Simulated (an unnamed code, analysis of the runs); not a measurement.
# A defect in a wire: (2,2) C nanotube, NO placed on top of one C, part 5 of 5

Aim: how much does this defect scatter, and at which energies?

unnamed code; DFT PBE, plane waves, PAW; relaxation of a wire's period (the session's first sound run).

So far. Step 4 (Relaxing the junction): The largest force component on a free atom ends at 0.044 eV/Å, under the limit of 0.07. N ends nearest to O at 1.21 Å and C at 1.52 Å. Step 5 (Transmission): The transmission at the computed energy nearest the Fermi level is 0.735, with 2 channels a spin open in the lead. The lead's Hamiltonian steps by 26.5 meV, which the program calls too much for a lead.

## 6. Landauer integrals (continued)

T(E) held rigid; rough near sharp steps of T(E). Table of conductance at 300 K by shift of the leads' level:

shift of the leads' level (eV), conductance at 300 K (G₀) and a bar from the least value:
```
   -1.150       0.98 ###########
   -1.050       0.89 #########
   -0.950       0.51 ####
   -0.800       0.27 
   -0.700       0.56 ####
   -0.600       0.70 ######
   -0.500       0.76 #######
   -0.400       0.79 ########
   -0.250       1.00 ###########
   -0.150       0.94 ##########
   -0.050       0.66 ######
    0.050       1.15 #############
    0.150       1.11 ############
    0.250       1.53 ###################
    0.400       1.77 ######################
    0.500       1.60 ####################
    0.600       1.30 ###############
    0.700       1.69 #####################
    0.800       1.74 ######################
    0.950       1.78 #######################
    1.050       1.98 ##########################
    1.150       2.28 ##############################
```

The two levels move by half the bias each and T(E) is held rigid. Current from the zero-bias T(E) against bias:

```tsv
bias (V)	current from the zero-bias T(E) (μA)
0.000	0
0.100	6.84
0.200	14.0
0.300	21.5
0.400	30.0
0.500	39.4
0.600	49.4
0.700	59.5
0.800	69.5
0.900	79.3
1.000	88.8
1.100	97.5
1.200	105
1.300	113
1.400	122
1.500	131
1.600	139
1.700	146
1.800	154
1.900	162
2.000	171
```

## 7. A varied input

This step: DFT RPBE, plane waves, PAW; channels and complex bands of a perfect wire; changed: scf.occupations.method = "gaussian", scf.occupations.width = 0.15, hamiltonian.xc = "rpbe" (unnamed code).

System of this step: (2,2) C nanotube. The cell holds 8 atoms: 8 C. Its edges and angles: a = 9.512 Å, b = 9.512 Å, c = 2.582 Å, α = 90.0°, β = 90.0°, γ = 90.0°. Vacuum lies along a and b. The structure's axis is c.

The atoms of the run on the perfect lead are kept and the input is varied, to see whether the result depends on it.

Input file input.yaml:

```yaml
crystal:
  lattice:
    - [9.512, 0.0, 0.0]
    - [0.0, 9.512, 0.0]
    - [0.0, 0.0, 2.582402732]
  atoms:
    - { symbol: C, position: [0.620001145, 0.586690418, 0.0] }
    - { symbol: C, position: [0.636341847, 0.442004633, 0.0] }
    - { symbol: C, position: [0.413309582, 0.620001145, 0.5] }
    - { symbol: C, position: [0.557995367, 0.636341847, 0.5] }
    - { symbol: C, position: [0.442004633, 0.363658153, 0.5] }
    - { symbol: C, position: [0.586690418, 0.379998855, 0.5] }
    - { symbol: C, position: [0.363658153, 0.557995367, 0.0] }
    - { symbol: C, position: [0.379998855, 0.413309582, 0.0] }
kpoints:
  mp_grid: { grid: [1, 1, 31] }
scf:
  occupations: { method: gaussian, width: 0.15 }
hamiltonian:
  xc: rpbe
output:
  transmission:
    e_range: [-1.5, 1.5]
    de: 0.05
    kmesh: [1, 1]
    reduced_basis: true
    leads: [[0, 0]]
basis:
  ecutwfc: "340 eV"
```

Launch:

```
dft run input.yaml --threads 8 --pin off --max-ram 16384MiB --backend cpu --events-out ev --progress --plain --runs-dir out
```

Numbers of over 12 decimals in the logs are rounded to 6 here.

What it wrote:

```text
[...]
Crystal: 8 atoms, lattice volume = 233.651 Å³
Basis set: ecut = 340 eV, 3311 PW (Γ)
Bands: 24, of which v1, the nominal top of the filled ones, is band 16 counted from 1 (15 counted from 0)
Symmetry: 8 space group operations
[...]
k-points: 16 of 31
[...]
SCF iter   1: F=—  HF=-2009.248301 eV  |F-HF|=—  |Δ(HF+E_count)|=         —  Δρ=8.76e-3  dr2=8.74e-2  ethr=1.77e-3  ⟨swp⟩=8.1  Hψ=2379  notcnv=0
[...]
SCF iter   7: F=-2009.246044 eV  HF=-2009.246044 eV  |F-HF|=6.40e-9  |Δ(HF+E_count)|=   1.04e-7  Δρ=9.16e-7  dr2=1.57e-9  ethr=2.12e-10  ⟨swp⟩=2.9  Hψ=1312  notcnv=0
SCF 1 converged in 7 iterations: F = -2009.246044 eV  dr2 = 1.57e-9
[...]
transmission: 4 of 4 steps passed
SCF converged after 7 iterations
Free energy (F): -2009.246044 eV
[...]
Internal energy: -2009.209337 eV  (E = F + TS)
E sigma→0 (E₀):  -2009.227691 eV
Entropy (-TS):   -0.036707 eV (-4.588 meV/atom)
Fermi energy:    -0.834700 eV
[...]
--- Band table (eV; the first three rows and the last of 16) ---
  k-point 0: bands = [... 12 lower, -4.6326, -4.4580, -3.4432, -1.1211, -0.1079, 0.9588, 2.2779, 2.2779, ... 4 higher]
  k-point 1: bands = [... 12 lower, -4.6192, -4.4828, -3.5166, -1.0869, -0.0943, 0.9692, 2.2816, 2.2816, ... 4 higher]
  k-point 2: bands = [... 12 lower, -4.5799, -4.5570, -3.7296, -1.0018, -0.0560, 0.9989, 2.2799, 2.2799, ... 4 higher]
  k-point 15: bands = [... 12 lower, -5.0237, -4.5471, -2.6772, -2.6772, -0.8392, -0.8392, 1.7266, 1.7961, ... 4 higher]
--- Transmission ---
  basis      : 641 plane waves across, 4 finite elements along
  points     : 1, standing for a mesh of 1 x 1
[...]
crystal 0  : C8, at the sites [0, 0], period 2.5824 Å: whole cells are its period
[...]
channels       : 2.000000e0 a spin
[...]
```

Wall time 79 s (8 threads of Arm Neoverse V1, shared host); peak memory 4.4 GiB.

This step gave:

```yaml
energy_at_zero_smearing: -2009.2277 eV
```

The open channels of the lead, one spin by energy, zero at the Fermi level:

```tsv
energy (eV)	open channels of the lead, one spin
-1.50	1
-1.40	1
-1.35	1
-1.25	1
-1.20	1
-1.10	1
-1.00	1
-0.95	1
-0.85	1
-0.75	1
-0.70	1
-0.60	1
-0.55	1
-0.45	1
-0.35	1
-0.30	1
-0.20	2
-0.10	2
-0.05	2
0.00	2
0.05	2
0.10	2
0.20	2
0.30	2
0.35	2
0.45	2
0.55	2
0.60	2
0.70	2
0.75	3
0.85	3
0.95	3
1.00	3
1.10	3
1.20	3
1.25	3
1.35	3
1.40	3
1.50	3
```

It took 79 s against 79 s for the run it varies.

The channels at the energy nearest the Fermi level, one spin stays within 0.2 % plus 0.001 of the run it varies.

## 8. Outcome

| Item | Value |
| --- | --- |
| conductance, NO placed on top of one C | 0.869 G₀ |

Summed over the computed window, 71 % of the lead's open channels pass the defect; the conductance at 300 K is 0.869 G₀. The energy step of 0.05 eV was too wide for the program's own thermal average, so the values at 300 K come from a linear interpolation of T(E) and are rough where T(E) is steep. Transport is coherent and elastic here: the atoms are frozen, so scattering by vibrations plays no part. Adsorbates are named by the site where they were placed; the distances after each relaxation show where they ended. The free region is short: held atoms still bear up to 0.5 eV/Å after a relaxation. In 1 run the program finds the step of the lead's Hamiltonian too large, so longer leads may change the transmission. The adsorbed O moved by 1.3 Å in the relaxation, so the site named is where it was put. A cutoff under the files' recommended one was taken to save time; its effect on T(E) was not tested here. A cell with an odd number of electrons ran without spin; a level of the scatterer near the Fermi level could split if spin were allowed.

[Logs are printed without paths, hosts, clocks, repeated set-up lines and the standing remarks that a program may print on its own settings, such as how far it seeks lower states.]

[Hosts, paths, dates, database ids (printed as entryN), source tags and the programs' standing remarks are cut or masked in the printed files.]
